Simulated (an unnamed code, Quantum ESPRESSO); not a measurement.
# MgSi3 (Fm-3m): zone-centre phonons, part 2 of 3

Aim: the zone-centre modes of MgSi3 (Fm-3m).

Quantum ESPRESSO 7.5; DFT PBE, scalar-relativistic, plane waves, PseudoDojo norm-conserving pseudopotentials.

So far. Step 2 (A first look): No gap opens on this mesh, so smearing is kept; the start stands at -0.46 GPa. Step 4 (Ground state): The cell stands at -0.0070 GPa, close enough for phonons. The relaxed cell has a = 6.399 Å (conventional setting).

The structure was built from a prototype and need not be the compound's stable phase.

## 5. Linear response at Γ

At q = 0 one unit cell holds all displacements; symmetry groups them into irreducible representations that are solved one by one. With smeared occupations no response to a homogeneous field can be asked.

ph.in reads:

```
phonons
 &inputph
    prefix='x',
    outdir='./tmp',
    fildyn='g.dyn',
    tr2_ph=1.0d-18,
    alpha_mix(1)=0.4,
    nmix_ph=8,
 /
0.000000000000 0.000000000000 0.000000000000
```

Command:

```
> OMP_NUM_THREADS=1 mpirun -n 4 ph.x -nk 4 -in ph.in > ph.out
```

The program printed:

```text
[banners, grids, parts of the stress and lines that vanish by symmetry left out]
[banner, memory and clock lines left out]
Program PHONON v.7.5

     ./tmp/x.save/

     IMPORTANT: XC functional enforced from input :
     Exchange-correlation= PBE
                           (   1   4   3   4   0   0   0)
     Any further DFT definition will be discarded
     Please, verify this is what you really want

     G-vector sticks info

     Reading collected, re-writing distributed wavefunctions in ./tmp/

     Number and degeneracy of irreps per q-point
       N         xq(1)         xq(2)         xq(3)   N irreps
       1   0.000000000   0.000000000   0.000000000       4
        3   3   3   3

     Calculation of q =    0.0000000   0.0000000   0.0000000

Possibly too few bands at point    2  -0.08839   0.08839  -0.08839

     phonons

     bravais-lattice index     =            0
     lattice parameter (alat)  =       8.5502  a.u.
     unit-cell volume          =     441.9867 (a.u.)^3
     number of atoms/cell      =            4
     number of atomic types    =            2
     kinetic-energy cut-off    =      84.0000  Ry
     charge density cut-off    =     336.0000  Ry
     convergence threshold     =      1.0E-18
     beta                      =       0.4000
     number of iterations used =            8
     Exchange-correlation= PBE
                           (   1   4   3   4   0   0   0)

     celldm(1)=    8.55017  celldm(2)=    0.00000  celldm(3)=    0.00000
     celldm(4)=    0.00000  celldm(5)=    0.00000  celldm(6)=    0.00000

     crystal axes: (cart. coord. in units of alat)
               a(1) = ( -0.7071  0.0000  0.7071 )
               a(2) = (  0.0000  0.7071  0.7071 )
               a(3) = ( -0.7071  0.7071  0.0000 )

     reciprocal axes: (cart. coord. in units 2 pi/alat)
               b(1) = ( -0.7071 -0.7071  0.7071 )
               b(2) = (  0.7071  0.7071  0.7071 )
               b(3) = ( -0.7071  0.7071 -0.7071 )

     Atoms inside the unit cell:

     Cartesian axes

     site n.  atom      mass           positions (alat units)
        1  Mg     24.3050   tau(    1) = (    0.00000    0.00000    0.00000  )
        2  Si     28.0850   tau(    2) = (   -0.70711    0.70711    0.70711  )
        3  Si     28.0850   tau(    3) = (   -1.06066    1.06066    1.06066  )
        4  Si     28.0850   tau(    4) = (   -0.35355    0.35355    0.35355  )

     Computing dynamical matrix for
                    q = (   0.0000000   0.0000000   0.0000000 )

     49 Sym.Ops. (with q -> -q+G )

     G cutoff =  622.1986  (  45863 G-vectors)     FFT grid: ( 50, 50, 50)

     number of k points=    29  Marzari-Vanderbilt smearing, width (Ry)=  0.0200
                       cart. coord. in units 2pi/alat
        k(    1) = (   0.0000000   0.0000000   0.0000000), wk =   0.0039062
        k(    2) = (  -0.0883883   0.0883883  -0.0883883), wk =   0.0312500
        k(    3) = (  -0.1767767   0.1767767  -0.1767767), wk =   0.0312500
        [... further k-points left out ...]

     PseudoPot. # 1 for Mg read from file:
     ./pseudo/Mg.upf
     Pseudo is Norm-conserving, Zval = 10.0
     Using radial grid of 1510 points,  4 beta functions with:
                l(1) =   0
                l(2) =   0
                l(3) =   1
                l(4) =   1

     PseudoPot. # 2 for Si read from file:
     ./pseudo/Si.upf
     Pseudo is Norm-conserving + core correction, Zval =  4.0
     Using radial grid of 1510 points,  6 beta functions with:
                l(1) =   0
                l(2) =   0
                l(3) =   1
                l(4) =   1
                l(5) =   2
                l(6) =   2

     Mode symmetry, O_h (m-3m)  point group:

     Atomic displacements:
     There are    4 irreducible representations

     Representation     1      3 modes -  To be done

     Representation     2      3 modes -  To be done

     Representation     3      3 modes -  To be done

     Representation     4      3 modes -  To be done

     Alpha used in Ewald sum =   2.8000

     Representation #   1 modes #   1   2   3

     Self-consistent Calculation
      iter #   1   av.it.:   6.1
      thresh= 1.000E-02 alpha_mix =  0.400 |ddv_scf|^2 =  3.685E-08
      iter #   2   av.it.:  14.9
      thresh= 1.920E-05 alpha_mix =  0.400 |ddv_scf|^2 =  5.711E-10
      iter #   3   av.it.:  15.4
      thresh= 2.390E-06 alpha_mix =  0.400 |ddv_scf|^2 =  7.456E-11
      iter #   4   av.it.:  16.2
      thresh= 8.635E-07 alpha_mix =  0.400 |ddv_scf|^2 =  2.282E-13
      iter #   5   av.it.:  16.2
      thresh= 4.777E-08 alpha_mix =  0.400 |ddv_scf|^2 =  1.868E-14
      iter #   6   av.it.:  16.3
      thresh= 1.367E-08 alpha_mix =  0.400 |ddv_scf|^2 =  9.385E-16
      iter #   7   av.it.:  16.5
      thresh= 3.063E-09 alpha_mix =  0.400 |ddv_scf|^2 =  5.700E-18
      iter #   8   av.it.:  16.2
      thresh= 2.387E-10 alpha_mix =  0.400 |ddv_scf|^2 =  6.896E-19

     End of self-consistent calculation

     Convergence has been achieved

     Representation #   2 modes #   4   5   6

     Self-consistent Calculation
      iter #   1   av.it.:   5.6
      thresh= 1.000E-02 alpha_mix =  0.400 |ddv_scf|^2 =  5.927E-09
      iter #   2   av.it.:  15.6
      thresh= 7.698E-06 alpha_mix =  0.400 |ddv_scf|^2 =  5.524E-10
      iter #   3   av.it.:  16.2
      thresh= 2.350E-06 alpha_mix =  0.400 |ddv_scf|^2 =  3.261E-11
      iter #   4   av.it.:  15.9
      thresh= 5.711E-07 alpha_mix =  0.400 |ddv_scf|^2 =  2.163E-12
      iter #   5   av.it.:  16.0
      thresh= 1.471E-07 alpha_mix =  0.400 |ddv_scf|^2 =  5.412E-14
      iter #   6   av.it.:  17.0
      thresh= 2.326E-08 alpha_mix =  0.400 |ddv_scf|^2 =  2.099E-15
[...]
End of self-consistent calculation

     Convergence has been achieved

     Representation #   3 modes #   7   8   9

     Self-consistent Calculation
[...]
End of self-consistent calculation

     Convergence has been achieved

     Representation #   4 modes #  10  11  12

     Self-consistent Calculation
[...]
iter #   4   av.it.:  16.8
      thresh= 7.737E-06 alpha_mix =  0.400 |ddv_scf|^2 =  1.688E-10
      iter #   5   av.it.:  16.4
      thresh= 1.299E-06 alpha_mix =  0.400 |ddv_scf|^2 =  1.744E-11
      iter #   6   av.it.:  16.0
      thresh= 4.177E-07 alpha_mix =  0.400 |ddv_scf|^2 =  2.668E-13
      iter #   7   av.it.:  16.3
      thresh= 5.166E-08 alpha_mix =  0.400 |ddv_scf|^2 =  4.186E-14
      iter #   8   av.it.:  16.9
      thresh= 2.046E-08 alpha_mix =  0.400 |ddv_scf|^2 =  1.682E-16
      iter #   9   av.it.:  16.7
      thresh= 1.297E-09 alpha_mix =  0.400 |ddv_scf|^2 =  1.696E-18
      iter #  10   av.it.:  16.2
      thresh= 1.302E-10 alpha_mix =  0.400 |ddv_scf|^2 =  1.616E-19

     End of self-consistent calculation

     Convergence has been achieved

     Number of q in the star =    1
     List of q in the star:
          1   0.000000000   0.000000000   0.000000000

     Diagonalizing the dynamical matrix

     q = (    0.000000000   0.000000000   0.000000000 )

 **************************************************************************
     freq (    1) =       1.149350 [THz] =      38.338190 [cm-1]
     freq (    2) =       1.149350 [THz] =      38.338190 [cm-1]
     freq (    3) =       1.149350 [THz] =      38.338190 [cm-1]
     freq (    4) =       2.919230 [THz] =      97.375026 [cm-1]
     freq (    5) =       2.919230 [THz] =      97.375026 [cm-1]
     freq (    6) =       2.919230 [THz] =      97.375026 [cm-1]
     freq (    7) =       4.037101 [THz] =     134.663184 [cm-1]
     freq (    8) =       4.037101 [THz] =     134.663184 [cm-1]
     freq (    9) =       4.037101 [THz] =     134.663184 [cm-1]
     freq (   10) =       8.204660 [THz] =     273.677991 [cm-1]
     freq (   11) =       8.204660 [THz] =     273.677991 [cm-1]
     freq (   12) =       8.204660 [THz] =     273.677991 [cm-1]
 **************************************************************************

     Mode symmetry, O_h (m-3m)  point group:

     freq (   1-   3) =         38.3  [cm-1]   --> T_1u G_15  G_4- I
     freq (   4-   6) =         97.4  [cm-1]   --> T_2g G_25' G_5+ R
     freq (   7-   9) =        134.7  [cm-1]   --> T_1u G_15  G_4- I
     freq (  10-  12) =        273.7  [cm-1]   --> T_1u G_15  G_4- I
```

This step gave:

```
largest acoustic frequency at the zone centre before the sum rule : 38.34 cm⁻¹
highest optical zone-centre mode (no LO-TO term)                  : 273.7 cm⁻¹
lowest optical zone-centre mode                                   : 97.38 cm⁻¹
```

The acoustic modes at Γ come out as far as 38.3 cm⁻¹ from zero, where they should vanish, a sizeable error of basis and grid.

## 6. Zone-centre analysis

A rigid shift of the crystal must cost nothing, but grids and finite bases break this; the acoustic sum rule is imposed before the matrix is diagonalised again.

dynmat.in reads:

```
 &input
    fildyn='g.dyn',
    asr='simple',
    fileig='dynmat.eig',
 /
```

Command:

```
> dynmat.x -in dynmat.in > dynmat.out
```

The program printed:

```text
[banner, memory and clock lines left out]
Program DYNMAT v.7.5

     Reading Dynamical Matrix from file g.dyn
     ...Force constants read
     ...epsilon and Z* not read (not found on file)
     A direction for q was not specified:TO-LO splitting will be absent

     Polarizability (A^3 units)
     multiply by 1.000000 for Clausius-Mossotti correction
         0.000000    0.000000    0.000000
         0.000000    0.000000    0.000000
         0.000000    0.000000    0.000000

     IR activities are in (D/A)^2/amu units

# mode   [cm-1]    [THz]      IR
    1     -0.00   -0.0000    0.0000
    2      0.00    0.0000    0.0000
    3      0.00    0.0000    0.0000
    4     97.39    2.9195    0.0000
    5     97.39    2.9195    0.0000
    6     97.39    2.9195    0.0000
    7    133.06    3.9889    0.0000
    8    133.06    3.9889    0.0000
    9    133.06    3.9889    0.0000
   10    263.72    7.9061    0.0000
   11    263.72    7.9061    0.0000
   12    263.72    7.9061    0.0000

[end of the log left out, with the tail of the file of modes that dynmat.x writes under the same name]
```

This step gave:

- highest optical zone-centre mode (no LO-TO term): 263.7 cm⁻¹
- lowest optical zone-centre mode: 97.39 cm⁻¹

Unit eigenvectors of the mass-weighted matrix after the sum rule; no LO-TO term. The modes at Γ (shares of kinetic energy by element, %):

```csv
mode,frequency (cm⁻¹),symmetry,Mg %,Si %
1,0.0,acoustic,22,78
2,0.0,acoustic,22,78
3,0.0,acoustic,22,78
4,97.4,T2g,0,100
5,97.4,T2g,0,100
6,97.4,T2g,0,100
7,133.1,T1u,6,94
8,133.1,T1u,6,94
9,133.1,T1u,6,94
10,263.7,T1u,72,28
11,263.7,T1u,72,28
12,263.7,T1u,72,28
```

Displacements in mode 6 (97.4 cm⁻¹), the largest set to 1:
```
Mg1  0.00  0.00  0.00
Si2  0.00  0.00  0.00
Si3 -0.14  1.00 -0.02
Si4  0.14 -1.00  0.02
```

Displacements in mode 12 (263.7 cm⁻¹), the largest set to 1:
```
Mg1  0.01 -0.24  1.00
Si2  0.00  0.01 -0.04
Si3  0.00  0.10 -0.41
Si4  0.00  0.10 -0.41
```

The rule also moves an optical mode by 10.0 cm⁻¹.

## 7. Sum rules set otherwise: a sum rule for molecules or wires on a crystal

This rule also removes rotations, which suits molecules and not a crystal; it is tried to see the harm.

dynmat.in reads:

```
 &input
    fildyn='g.dyn',
    asr='zero-dim',
    fileig='dynmat.eig',
 /
```

Command:

```
> dynmat.x -in dynmat.in > dynmat.out
```

The program printed:

```text
[banner, memory and clock lines left out]
Program DYNMAT v.7.5

     Reading Dynamical Matrix from file g.dyn
     ...Force constants read
     ...epsilon and Z* not read (not found on file)
     Acoustic Sum Rule: || Z*(ASR) - Z*(orig)|| =    0.000000E+00
     Acoustic Sum Rule: ||dyn(ASR) - dyn(orig)||=    1.746629E-01
     A direction for q was not specified:TO-LO splitting will be absent

     Polarizability (A^3 units)
     multiply by 1.000000 for Clausius-Mossotti correction
         0.000000    0.000000    0.000000
         0.000000    0.000000    0.000000
         0.000000    0.000000    0.000000

     IR activities are in (D/A)^2/amu units

# mode   [cm-1]    [THz]      IR
    1     -0.00   -0.0000    0.0000
    2     -0.00   -0.0000    0.0000
    3      0.00    0.0000    0.0000
    4      0.00    0.0000    0.0000
    5      0.00    0.0000    0.0000
    6     97.38    2.9192    0.0000
    7    130.56    3.9140    0.0000
    8    130.56    3.9140    0.0000
    9    134.44    4.0304    0.0000
   10    192.85    5.7816    0.0000
   11    192.85    5.7816    0.0000
   12    272.83    8.1791    0.0000

   )
[end of the log left out, with the tail of the file of modes that dynmat.x writes under the same name]
```

The run ended normally, but on settings that are not sound.

The fault: a sum rule for molecules or wires on a crystal; 2 optical modes are projected out to zero frequency, as if they were rotations.

For a crystal the rule has to be 'simple' or 'crystal'.

Zone-centre frequencies as printed; negative means imaginary. Modes:

```csv
mode,frequency (cm⁻¹)
1,0
2,0
3,0
4,0
5,0
6,97.38
7,130.6
8,130.6
9,134.4
10,192.8
11,192.8
12,272.8
```

## 8. Sum rules set otherwise (asr crystal)

The rule can be imposed in more than one way; the choices should agree where the raw error is small.

dynmat.in reads:

```
 &input
    fildyn='g.dyn',
    asr='crystal',
    fileig='dynmat.eig',
 /
```

Command:

```
> dynmat.x -in dynmat.in > dynmat.out
```

The program printed:

```text
[banner, memory and clock lines left out]
Program DYNMAT v.7.5

     Reading Dynamical Matrix from file g.dyn
     ...Force constants read
     ...epsilon and Z* not read (not found on file)
     Acoustic Sum Rule: || Z*(ASR) - Z*(orig)|| =    0.000000E+00
     Acoustic Sum Rule: ||dyn(ASR) - dyn(orig)||=    1.530653E-02
     A direction for q was not specified:TO-LO splitting will be absent

     Polarizability (A^3 units)
     multiply by 1.000000 for Clausius-Mossotti correction
         0.000000    0.000000    0.000000
         0.000000    0.000000    0.000000
         0.000000    0.000000    0.000000

     IR activities are in (D/A)^2/amu units

# mode   [cm-1]    [THz]      IR
    1     -0.00   -0.0000    0.0000
    2     -0.00   -0.0000    0.0000
    3      0.00    0.0000    0.0000
    4     97.38    2.9192    0.0000
    5     97.38    2.9192    0.0000
    6     97.38    2.9192    0.0000
    7    134.44    4.0304    0.0000
    8    134.44    4.0304    0.0000
    9    134.44    4.0304    0.0000
   10    272.83    8.1791    0.0000
   11    272.83    8.1791    0.0000
   12    272.83    8.1791    0.0000

   )
[end of the log left out, with the tail of the file of modes that dynmat.x writes under the same name]
```

Numbers from this step:

```
highest optical zone-centre mode (no LO-TO term) : 272.8 cm⁻¹
lowest optical zone-centre mode                  : 97.38 cm⁻¹
```

Zone-centre frequencies as printed; negative means imaginary. Modes:

```csv
mode,frequency (cm⁻¹)
1,0
2,0
3,0
4,97.38
5,97.38
6,97.38
7,134.4
8,134.4
9,134.4
10,272.8
11,272.8
12,272.8
```

Against the first rule no mode moves by more than 9.2 cm⁻¹.

[end of part 2 of 3]

[Host names and launcher messages were left out of these logs when they were recorded.]

[Logs are printed without paths, hosts, clocks, repeated set-up lines and the standing remarks that a program may print on its own settings, such as how far it seeks lower states.]

[Hosts, paths, dates, database ids (printed as entryN), source tags and the programs' standing remarks are cut or masked in the printed files.]
